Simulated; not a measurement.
# YTlSO (built on the sites of a database entry of YTlS2): phonons and vibrational spectra

Wanted: phonon frequencies of YTlSO (built on the sites of a database entry of YTlS2) and what follows from them.

Calculated with an electronic-structure code; DFT LDA, scalar-relativistic, plane waves, PAW.

The structure was built from a prototype and need not be the compound's stable phase.

## (1) The starting structure

It takes space group R3m (No. 160, trigonal). Conventional cell: a = 3.941 Å, b = 3.941 Å, c = 22.027 Å, α = 90.00°, β = 90.00°, γ = 120.00°. Nearest to Y lie 3 O at 2.70 Å and 3 S at 2.70 Å. Tl has 3 S at 3.17 Å and 3 O at 3.17 Å nearest. O has 3 Y at 2.70 Å nearest. S has 3 Y at 2.70 Å and 3 Tl at 3.17 Å nearest. Farther neighbours and most contacts between anions are not listed.

Structure file:

```cif
data_structure
_symmetry_space_group_name_H-M 'P 1'
_symmetry_Int_Tables_number 1
_cell_length_a 7.6868
_cell_length_b 7.6868
_cell_length_c 7.6868
_cell_angle_alpha 29.711
_cell_angle_beta 29.711
_cell_angle_gamma 29.711
_cell_volume 98.78
loop_
_atom_site_label
_atom_site_type_symbol
_atom_site_fract_x
_atom_site_fract_y
_atom_site_fract_z
_atom_site_occupancy
Y1 Y 0.00000 0.00000 0.00000 1
Tl2 Tl 0.50000 0.50000 0.50000 1
O3 O 0.73287 0.73287 0.73287 1
S4 S 0.26713 0.26713 0.26713 1
```

## (2) Coarse relaxation

The start is far from rest, so a relaxation with loose tolerances brings it close first.

Input file input.yaml:

```yaml
crystal:
  lattice:
    - [1.97072, 1.13779, 7.3422]
    - [-1.97072, 1.13779, 7.3422]
    - [0.0, -2.27559, 7.3422]
  atoms:
    - { symbol: "Y", position: [0.0, 0.0, 0.0] }
    - { symbol: Tl, position: [0.5, 0.5, 0.5] }
    - { symbol: O, position: [0.73286528, 0.73286528, 0.73286528] }
    - { symbol: S, position: [0.26713472, 0.26713472, 0.26713472] }
kpoints:
  mp_grid: { grid: [6, 6, 6] }
hamiltonian:
  xc: lda
scf:
  occupations: { method: gaussian, width: 0.1 }
output:
  forces: true
  stress: true
  eigenvalues: true
relax:
  adjacent_minimum: "off"
  f_tol: 0.05
  max_steps: 80
  cell: { stress_tol: 0.5 }
```

The run is started by

```bash
> dft run input.yaml --threads 8 --pin off --max-ram 14336MiB --backend cpu --events-out ev --progress --plain --runs-dir out
```

Numbers of over 12 decimals in the logs are rounded to 6 here.

Log:

```text
The last accepted step is kept in <dir> (removed where the run ends without a failure and the disk answers)
[...]
cell:  # Å, volume = 81.9761 Å³
    - [1.821410, 1.051590, 7.133148]
    - [-1.821410, 1.051590, 7.133148]
    - [0, -2.103185, 7.133147]
  atoms:
    - { symbol: Y, position: [0.015043, 0.015043, 0.015043] }
    - { symbol: Tl, position: [0.509467, 0.509467, 0.509467] }
    - { symbol: O, position: [0.712211, 0.712211, 0.712211] }
    - { symbol: S, position: [0.263279, 0.263279, 0.263279] }
[key lines of the parts left out:]
SCF converged after 5 iterations
Free energy (F): -16322.344061 eV
Fermi energy:    8.933866 eV
P = ⅓ Tr σ = -0.0142 GPa (-0.142 kbar)
```

The job ended after 8.4 s (8 threads of Arm Neoverse V2, shared host; peak memory 0.61 GiB).

Relaxation path:

```csv
step,energy less that of the first step (eV),largest force component (eV/Å),pressure (GPa),volume (Å³)
1,0.0000,3.0953,-10.64,98.78
2,-1.1439,1.4669,-9.82,92.67
3,-1.9219,0.6735,-2.24,81.37
4,-1.8783,0.9847,5.32,76.05
5,-1.9967,0.3112,-0.18,80.11
6,-2.0112,0.1094,0.01,80.46
7,-2.0115,0.2184,0.85,82.09
8,-2.0189,0.0131,0.17,81.98
9*,-2.0101,0.0124,-0.01,81.98
```

Relaxation steps marked * repeat the geometry before them on a plane-wave basis chosen anew for their cell, so energy and pressure can jump there. Relaxation step 4 was tried and not accepted.

The run keeps the 6 symmetry operations that it works with, so distortions that break them were not tested.

```csv
"conventional cell, symmetrised",before,after,change
a (Å),3.941,3.643,-7.6 %
b (Å),3.941,3.643,-7.6 %
c (Å),22.027,21.399,-2.8 %
volume (Å³/atom),24.69,20.49,-17.0 %
```

The atoms that moved most (Å, as changes of fractional coordinates times the final cell):

| atom | dx | dy | dz | length |
| --- | --- | --- | --- | --- |
| O3 | 0.000 | 0.000 | -0.442 | 0.442 |
| Y1 | 0.000 | 0.000 | 0.322 | 0.322 |
| Tl2 | 0.000 | 0.000 | 0.203 | 0.203 |
| S4 | 0.000 | 0.000 | -0.083 | 0.083 |

The relaxed structure:

```cif
data_structure
_symmetry_space_group_name_H-M 'P 1'
_symmetry_Int_Tables_number 1
_cell_length_a 7.4367
_cell_length_b 7.4367
_cell_length_c 7.4367
_cell_angle_alpha 28.354
_cell_angle_beta 28.354
_cell_angle_gamma 28.354
_cell_volume 81.98
loop_
_atom_site_label
_atom_site_type_symbol
_atom_site_fract_x
_atom_site_fract_y
_atom_site_fract_z
_atom_site_occupancy
Y1 Y 0.01504 0.01504 0.01504 1
Tl2 Tl 0.50947 0.50947 0.50947 1
O3 O 0.71221 0.71221 0.71221 1
S4 S 0.26328 0.26328 0.26328 1
```

This step gave:

* pressure: -0.01425 GPa
* gap on the k-mesh: 1.548 eV
* volume per atom: 20.49 Å³
* direct gap on mesh: 2.590 eV

In this step the volume went from 24.69 to 20.49 Å³/atom.

## (3) Relaxation

Harmonic phonons are second derivatives at a point where the forces vanish, and they are wanted at zero stress, so atoms and cell are relaxed first.

Input file input.yaml:

```yaml
crystal:
  lattice:
    - [1.8214103183, 1.0515901183, 7.1331481871]
    - [-1.8214103183, 1.0515901183, 7.1331481871]
    - [0.0, -2.1031850943, 7.1331474709]
  atoms:
    - { symbol: "Y", position: [0.0150434561, 0.0150434561, 0.0150434561] }
    - { symbol: Tl, position: [0.5094666759, 0.5094666759, 0.5094666759] }
    - { symbol: O, position: [0.7122110713, 0.7122110713, 0.7122110713] }
    - { symbol: S, position: [0.2632787967, 0.2632787967, 0.2632787967] }
kpoints:
  mp_grid: { grid: [9, 9, 9] }
hamiltonian:
  xc: lda
scf:
  occupations: { method: gaussian, width: 0.02 }
output:
  forces: true
  stress: true
  eigenvalues: true
  write_density: true
  write_potential: true
  elf: true
  volumetric_format: npy
relax:
  adjacent_minimum: "off"
  f_tol: 0.005
  max_steps: 80
  cell: { stress_tol: 0.05 }
```

Log:

```text
[...]
Crystal: 4 atoms, lattice volume = 81.976 Å³
Basis set: ecut = 420 eV, 1583 PW (Γ), FFT grids on a1−a2, a2, −a2+a3
Bands: 22, of which v1, the nominal top of the filled ones, is band 18 counted from 1 (17 counted from 0)
Symmetry: 6 space group operations
[...]
k-points: 85 of 729 (time reversal used)
[...]
SCF iter   1: F=—  HF=-16322.363644 eV  |F-HF|=—  |Δ(HF+E_count)|=         —  Δρ=9.86e-3  dr2=7.83e-2  ethr=1.77e-3  ⟨swp⟩=6.1  Hψ=8906  notcnv=0
[...]
SCF iter   7: F=-16322.345260 eV  HF=-16322.345260 eV  |F-HF|=8.01e-9  |Δ(HF+E_count)|=   1.19e-7  Δρ=5.41e-6  dr2=3.33e-8  ethr=2.78e-10  ⟨swp⟩=8.4  Hψ=12147  notcnv=0
SCF 1 converged in 7 iterations: F = -16322.345260 eV  dr2 = 3.33e-8
[...]
relax step   1: F+E_penalty+E_count = -16322.34526028 eV  Δ(F+E_penalty+E_count) = +0.000e0 eV  max|allowed force component| = 1.403e-2 eV/Å  Δτ_max = 0.0000 Å  P = -0.018 GPa  Ω = 81.976 Å³  (7 SCF iters, dr2 threshold 1.00e-7 eV, accepted)
Crystal: 4 atoms, lattice volume = 81.894 Å³
Basis set: ecut = 420 eV, 1571 PW (Γ), FFT grids on a1−a2, a2, −a2+a3
[...]
SCF iter   6: F=-16322.345420 eV  HF=-16322.345420 eV  |F-HF|=9.28e-11  |Δ(HF+E_count)|=   9.67e-9  Δρ=1.83e-6  dr2=2.21e-9  ethr=1.42e-10  ⟨swp⟩=7.0  Hψ=10294  notcnv=0
SCF 2 converged in 6 iterations: F = -16322.345420 eV  dr2 = 2.21e-9
relax step   2: F+E_penalty+E_count = -16322.34541985 eV  Δ(F+E_penalty+E_count) = -1.596e-4 eV  max|allowed force component| = 2.624e-2 eV/Å  Δτ_max = 0.0061 Å  P = +0.016 GPa  Ω = 81.894 Å³  energy of the carried Pulay correction = +1.086e-4 eV  (6 SCF iters, dr2 threshold 5.10e-8 eV, accepted)
Crystal: 4 atoms, lattice volume = 81.982 Å³
[...]
SCF iter   5: F=-16322.345411 eV  HF=-16322.345411 eV  |F-HF|=2.82e-9  |Δ(HF+E_count)|=   2.43e-8  Δρ=2.73e-6  dr2=8.35e-9  ethr=1.20e-10  ⟨swp⟩=7.0  Hψ=10377  notcnv=0
SCF 3 converged in 5 iterations: F = -16322.345411 eV  dr2 = 8.35e-9
relax step   3: F+E_penalty+E_count = -16322.34541128 eV  Δ(F+E_penalty+E_count) = +8.572e-6 eV  max|allowed force component| = 4.774e-3 eV/Å  Δτ_max = 0.0040 Å  P = +0.009 GPa  Ω = 81.982 Å³  energy of the carried Pulay correction = -7.147e-6 eV  (5 SCF iters, dr2 threshold 4.30e-8 eV, accepted)
[...]
SCF iter   5: F=-16322.345429 eV  HF=-16322.345429 eV  |F-HF|=0.00e0  |Δ(HF+E_count)|=  7.28e-12  Δρ=1.15e-7  dr2=1.34e-11  ethr=1.00e-12  ⟨swp⟩=5.8  Hψ=8160  notcnv=0
SCF 4 converged in 5 iterations: F = -16322.345429 eV  dr2 = 1.34e-11
relax step   4: F+E_penalty+E_count = -16322.34542879 eV  Δ(F+E_penalty+E_count) = -1.750e-5 eV  max|allowed force component| = 4.752e-3 eV/Å  Δτ_max = 0.0000 Å  P = +0.009 GPa  Ω = 81.982 Å³  stress off target by 1.92e-2 GPa  SCF on the basis re-selected at this cell (its energy is not comparable with the rows above)  (5 SCF iters)
basis re-selected at this cell: Δ(F+E_penalty+E_count) = -1.750e-5 eV, ΔP = +0.000 GPa vs the last step (what re-selecting the basis moved, of the pressure what is left beyond the Pulay correction that the steps carried, after the strain that the cell walked since its last selection, with what the two solves' SCF thresholds leave and, on support functions, any second-order correction that the steps lacked; it is no m [...]
SCF converged after 5 iterations
Free energy (F): -16322.345429 eV
[...]
Internal energy: -16322.345429 eV  (E = F + TS)
E sigma→0 (E₀):  -16322.345429 eV
Fermi energy:    8.983657 eV
[...]
--- Forces (eV/Å), atoms counted from 1 ---
  atom   1  Y      0.00000000     0.00000000    -0.00464231
  atom   2  Tl     0.00000000     0.00000000    -0.00072263
  atom   3  O     -0.00000000    -0.00000000     0.00061486
  atom   4  S      0.00000000    -0.00000000     0.00475234
  max |Σ_I F_I| component: 2.26e-6 eV/Å
--- Stress (GPa, compression-positive) ---
        0.003834      -0.000000       0.000000
       -0.000000       0.003834      -0.000000
        0.000000      -0.000000       0.019182
  P = ⅓ Tr σ = 0.0089 GPa (0.089 kbar)
--- Band table (eV; the first three rows and the last of 85) ---
  k-point 0: bands = [... 14 lower, 5.8669, 6.5304, 8.1411, 8.1411, 12.1920, 12.7350, 12.7684, 12.7684]
  k-point 1: bands = [... 14 lower, 5.8183, 6.8105, 7.7082, 7.9810, 12.0924, 12.4014, 12.9473, 13.2170]
  k-point 2: bands = [... 14 lower, 5.4958, 6.7780, 7.5238, 7.6366, 11.4727, 12.1318, 13.2848, 13.4790]
  k-point 84: bands = [... 14 lower, 5.1204, 7.4752, 7.9985, 8.0634, 11.6093, 12.1513, 12.8718, 13.0986]
--- Relaxed structure (3 steps of the walk, 3 accepted, 1 SCFs on fresh bases) ---
[...]
cell:  # Å, volume = 81.9815 Å³
    - [1.819585, 1.050536, 7.147934]
    - [-1.819585, 1.050536, 7.147934]
    - [3.606618691727837e-19, -2.101078, 7.147933]
  atoms:
    - { symbol: Y, position: [0.014953, 0.014953, 0.014953] }
    - { symbol: Tl, position: [0.509452, 0.509452, 0.509452] }
    - { symbol: O, position: [0.712308, 0.712308, 0.712308] }
    - { symbol: S, position: [0.263287, 0.263287, 0.263287] }
```

Wall time 7.4 s (8 threads); peak memory 0.54 GiB; 54 s of CPU time.

Relaxation path:

| step | energy less that of the first step (eV) | largest force component (eV/Å) | pressure (GPa) | volume (Å³) |
| --- | --- | --- | --- | --- |
| 1 | 0.0000 | 0.0140 | -0.02 | 81.98 |
| 2 | -0.0002 | 0.0262 | 0.02 | 81.89 |
| 3 | -0.0002 | 0.0048 | 0.01 | 81.98 |
| 4* | -0.0002 | 0.0048 | 0.01 | 81.98 |

Relaxation steps marked * repeat the geometry before them on a plane-wave basis chosen anew for their cell, so energy and pressure can jump there.

Forces are held to the 6 operations that the run works with; a distortion that breaks them can't arise in this run.

| conventional cell, symmetrised | before | after | change |
| --- | --- | --- | --- |
| a (Å) | 3.643 | 3.639 | -0.1 % |
| b (Å) | 3.643 | 3.639 | -0.1 % |
| c (Å) | 21.399 | 21.444 | +0.2 % |
| volume (Å³/atom) | 20.49 | 20.50 | +0.0 % |

The relaxed structure:

```
Y Tl O S
1.0
     1.81959    1.05054    7.14793
    -1.81959    1.05054    7.14793
     0.00000   -2.10108    7.14793
Y Tl O S
1 1 1 1
Direct
  0.01495 0.01495 0.01495
  0.50945 0.50945 0.50945
  0.71231 0.71231 0.71231
  0.26329 0.26329 0.26329
```

Numbers from this step:

```yaml
pressure: 0.008950 GPa
gap_on_the_k_mesh: 1.635 eV
volume_per_atom: 20.50 Å³
direct_gap_on_mesh: 2.624 eV
```

Electrostatic potential energy in the ac plane of the conventional cell at fractional y = 0.000, with atoms of Y and Tl and O and S within 0.2 Å of it. With pseudopotentials it is smooth inside the atoms' cores, unlike the true potential.

Ten even steps from '_' (-36 eV) to '@' (13 eV), each cell a mean:
```
--==++##%%@@@@@@@@@@%%##++--
@@@@@@@@@@@@@@%%@@@@@@@@@@@@
@@@@@@@@@@@@@@@@@@@@@@@@@@@@
@@@@@@@@%%%%######%%@@@@@@@@
@@@@@@@@@@@@%%%%%%@@@@@@@@@@
@@@@@@@@@@@@@@@@@@@@@@@@@@@@
..::**@@@@@@%%%%%%@@@@%%==::
++**%%@@%%########%%%%%%##++
@@@@@@@@@@%%%%%%%%%%@@@@@@@@
@@@@@@@@@@@@%%%%@@@@@@@@@@@@
++**##%%@@@@@@@@@@@@@@%%##**
______--##@@@@@@@@%%**::____
::--==##%%@@@@@@@@@@%%**==--
@@@@@@@@@@@@@@@@@@@@@@@@@@@@
@@@@@@@@@@@@@@%%@@@@@@@@@@@@
@@@@@@@@%%%%######%%%%@@@@@@
**##%%%%@@%%%%%%%%@@@@%%####
::..::**%%@@@@@@@@@@%%++..::
++++##%%@@@@@@@@@@@@@@%%**++
@@@@@@@@%%%%######%%@@@@@@@@
@@@@@@@@@@@@%%%%%%@@@@@@@@@@
@@@@@@@@@@@@@@@@@@@@@@@@@@@@
==++**##%%@@@@@@@@@@%%##++==
______--##%%@@@@@@%%**::____
```
Columns run along a (3.6 Å; values clipped at the 3rd and 97th percentile), rows up along c (21.4 Å), edges of the conventional cell, whose origin can differ from the input's. Atoms in or near the plane, at fractional coordinates: Y at (0.00, 0.01), Tl at (0.00, 0.51), O at (0.00, 0.71), S at (0.00, 0.26).

Valence density in the ac plane of the conventional cell at fractional y = 0.000, with atoms of Y and Tl and O and S within 0.2 Å of it. It is the smooth field of the valence electrons, not physical close to the nuclei.

Values in e/Å³, 24 rows by 14 columns, each cell a mean:
```
1.4 1.1 0.7 0.3 0.2 0.2 0.2 0.2 0.2 0.2 0.2 0.4 0.9 1.3
0.1 0.1 0.1 0.1 0.2 0.3 0.4 0.4 0.4 0.3 0.2 0.1 0.1 0.1
0.0 0.0 0.1 0.1 0.2 0.2 0.3 0.3 0.3 0.2 0.1 0.1 0.1 0.0
0.0 0.0 0.1 0.1 0.2 0.3 0.4 0.5 0.4 0.3 0.2 0.1 0.1 0.0
0.0 0.0 0.1 0.1 0.1 0.2 0.2 0.3 0.2 0.2 0.1 0.1 0.0 0.0
0.2 0.2 0.1 0.1 0.1 0.1 0.0 0.0 0.0 0.1 0.1 0.1 0.2 0.2
5.0 3.7 1.6 0.6 0.2 0.1 0.1 0.1 0.1 0.2 0.3 0.8 2.3 4.3
2.5 1.9 0.9 0.4 0.2 0.3 0.3 0.3 0.3 0.2 0.3 0.5 1.2 2.1
0.1 0.1 0.1 0.1 0.1 0.2 0.3 0.3 0.2 0.2 0.1 0.1 0.1 0.1
0.1 0.1 0.1 0.1 0.2 0.3 0.4 0.4 0.4 0.3 0.2 0.1 0.1 0.1
0.8 0.7 0.5 0.3 0.2 0.2 0.2 0.2 0.2 0.2 0.2 0.3 0.6 0.8
6.7 5.1 2.7 1.2 0.4 0.2 0.1 0.1 0.1 0.2 0.6 1.6 3.6 5.8
2.4 1.9 1.1 0.6 0.2 0.1 0.1 0.1 0.1 0.1 0.3 0.7 1.4 2.1
0.1 0.1 0.1 0.1 0.1 0.1 0.1 0.1 0.1 0.1 0.1 0.1 0.1 0.1
0.0 0.0 0.0 0.1 0.1 0.2 0.3 0.3 0.2 0.2 0.1 0.1 0.0 0.0
0.1 0.1 0.1 0.1 0.2 0.3 0.4 0.5 0.4 0.2 0.2 0.1 0.1 0.1
0.6 0.6 0.5 0.3 0.2 0.2 0.1 0.1 0.1 0.2 0.2 0.4 0.5 0.6
0.5 0.9 1.1 0.8 0.4 0.2 0.1 0.1 0.1 0.2 0.5 0.9 1.1 0.7
0.8 0.7 0.6 0.4 0.2 0.2 0.1 0.1 0.2 0.2 0.3 0.4 0.6 0.7
0.1 0.1 0.1 0.1 0.2 0.3 0.4 0.5 0.4 0.3 0.2 0.1 0.1 0.1
0.0 0.0 0.1 0.1 0.1 0.2 0.2 0.3 0.2 0.2 0.1 0.1 0.0 0.0
0.0 0.0 0.0 0.0 0.0 0.1 0.1 0.1 0.1 0.1 0.0 0.0 0.0 0.0
1.1 0.9 0.5 0.3 0.2 0.2 0.2 0.2 0.2 0.2 0.2 0.3 0.7 1.0
3.5 3.5 2.4 1.1 0.4 0.2 0.2 0.2 0.2 0.2 0.5 1.5 3.0 3.6
```
Columns run along a (3.6 Å), rows up along c (21.4 Å), edges of the conventional cell, whose origin can differ from the input's. Atoms in or near the plane, at fractional coordinates: Y at (0.00, 0.01), Tl at (0.00, 0.51), O at (0.00, 0.71), S at (0.00, 0.26).

ELF in the ac plane of the conventional cell at fractional y = 0.000, with atoms of Y and Tl and O and S within 0.2 Å of it. It is the smooth field of the valence electrons, not physical close to the nuclei.

Ten even steps from '0' (0.03) to '9' (0.84), each cell a mean:
```
66432344322356
00146889875310
00013344432100
00122333332100
00013344432100
44321001001234
78974100015898
78741123212578
11112233321111
00136899975210
32222455532222
00243210134420
33444210134443
22211011001122
00001223221000
21000112110011
88763100124688
25998511279973
88864211135788
22122344332112
00123344432100
00000111100000
66411355421256
79972123214898
```
Columns run along a (3.6 Å), rows up along c (21.4 Å), edges of the conventional cell, whose origin can differ from the input's. Atoms in or near the plane, at fractional coordinates: Y at (0.00, 0.01), Tl at (0.00, 0.51), O at (0.00, 0.71), S at (0.00, 0.26).

In this step the volume went from 20.49 to 20.50 Å³/atom.

## (4) Relaxing to small forces for the phonons

Phonons need a cell at rest on their own settings, so the relaxation is repeated with tight tolerances on forces and stress on the k mesh and occupations of the first response run.

Input file input.yaml:

```yaml
crystal:
  lattice:
    - [1.8195851609, 1.0505363598, 7.1479341613]
    - [-1.8195851609, 1.0505363598, 7.1479341613]
    - [0.0, -2.1010775876, 7.1479334459]
  atoms:
    - { symbol: "Y", position: [0.0149528489, 0.0149528489, 0.0149528489] }
    - { symbol: Tl, position: [0.5094516571, 0.5094516571, 0.5094516571] }
    - { symbol: O, position: [0.7123082288, 0.7123082288, 0.7123082288] }
    - { symbol: S, position: [0.2632872652, 0.2632872652, 0.2632872652] }
kpoints:
  mp_grid: { grid: [9, 9, 9] }
hamiltonian:
  xc: lda
scf:
  occupations: { method: fixed }
output:
  forces: true
  stress: true
  eigenvalues: true
relax:
  adjacent_minimum: "off"
  f_tol: 0.001
  max_steps: 60
  cell: { stress_tol: 0.01 }
```

Log:

```text
[...]
Crystal: 4 atoms, lattice volume = 81.982 Å³
Basis set: ecut = 420 eV, 1571 PW (Γ), FFT grids on a1−a3, a2−a3, a3
Bands: 22, of which v1, the nominal top of the filled ones, is band 18 counted from 1 (17 counted from 0)
Symmetry: 6 space group operations
[...]
k-points: 85 of 729 (time reversal used)
[...]
cell:  # Å, volume = 82.0186 Å³
    - [1.819508, 1.050492, 7.151774]
    - [-1.819508, 1.050492, 7.151774]
    - [-1.3089294534074027e-19, -2.100989, 7.151773]
  atoms:
    - { symbol: Y, position: [0.014911, 0.014911, 0.014911] }
    - { symbol: Tl, position: [0.509494, 0.509494, 0.509494] }
    - { symbol: O, position: [0.712279, 0.712279, 0.712279] }
    - { symbol: S, position: [0.263316, 0.263316, 0.263316] }
[key lines of the parts left out:]
SCF converged after 5 iterations
Free energy (F): -16322.345433 eV
Fermi energy:    8.159928 eV
P = ⅓ Tr σ = 0.0014 GPa (0.014 kbar)
```

It took 7.9 s on 8 threads; peak memory 0.53 GiB; 57 s of CPU time.

Little changed from the start: no atom moved by 0.005 Å and no cell edge by 0.1 %.

Numbers from this step:

```
pressure          : 0.001379 GPa
gap on the k-mesh : 1.634 eV
```

The largest force component left is 0.81 meV/Å and the pressure is 0.001 GPa, within the tolerances set. The cell now holds 20.50 Å³/atom.

(Part 1 of 3 ends here.)

[Logs are printed without paths, hosts, clocks, repeated set-up lines and the standing remarks that a program may print on its own settings, such as how far it seeks lower states.]

[Hosts, paths, dates, database ids (printed as entryN), source tags and the programs' standing remarks are cut or masked in the printed files.]
